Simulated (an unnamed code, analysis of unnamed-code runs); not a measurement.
Entries from a set of simulations; values are calculated unless marked as measured.

**Core levels around V_N in GaN (F-43m)**

The cell holds 53 atoms: 27 Ga and 26 N. Its edges and angles: a = 9.650 Å, b = 9.650 Å, c = 9.650 Å, α = 60.0°, β = 60.0°, γ = 60.0°. It derives from GaN (space group F-43m). Nearest the centre at fractional (0.417, 0.417, 0.417): Ga27 at 2.01 Å, Ga44 at 2.02 Å, Ga32 at 2.02 Å, Ga28 at 2.02 Å, N26 at 3.21 Å, N22 at 3.21 Å, N10 at 3.21 Å, N43 at 3.21 Å.

```yaml
method: plane-wave PAW DFT, PBE; core-level binding energies by total-energy differences with a full core hole, atom by atom; PAW set soft_1
program: unnamed code
settings: cutoff 420 eV, 1×1×1 k-mesh, smearing width 0.01 eV, host energy dense -2083.96 eV/atom, host miss at planned k 0.147335 eV/atom, planned k 1x1x1 Gamma-centred, labelled N_a: 52, Ga_b: 0, Ga_c: 26, N_d: 25, Ga_e: 41, N_f: 36, Ga_g: 24, PAW set soft 1, cell from the host's, relaxed in a run of its own
cost: 1 run, 2.5 min in all on 4 threads of Arm Neoverse V1, shared host (the runs of this entry)
notes: In doubt: the core-hole state may not be the lowest, which bears on core levels. The run is spin-polarised, with a total moment of 1.00 μB a cell (absolute 1.07). One k-point samples the zone, so gaps and level spacings can miss the band edges. Limits: sampling at the zone centre alone can move energies of charged and open-shell states by tenths of an eV or more in cells of this size; PBE makes the gap too small and tends to spread out bound carriers.
shift_of_ga_2p_on_ga27_2p0_a_from_the_centre: +0.35 eV
shift_of_n_1s_on_n26_3p2_a_from_the_centre: +0.24 eV
shift_of_ga_2p_on_ga25_5p0_a_from_the_centre: +0.14 eV
shift_of_ga_2p_on_ga42_3p8_a_from_the_centre: +0.08 eV
```

The largest shift is +0.35 eV, on Ga27: a higher binding energy, as for an atom that has lost valence charge or screens less. Total-energy differences hold the final-state screening. The far atom is only some ångströms off, so it stands for the bulk roughly; holes see their images.

[Logs are printed without paths, hosts, clocks, repeated set-up lines and the standing remarks that a program may print on its own settings, such as how far it seeks lower states.]

[Hosts, paths, dates, database ids (printed as entryN), source tags and the programs' standing remarks are cut or masked in the printed files.]
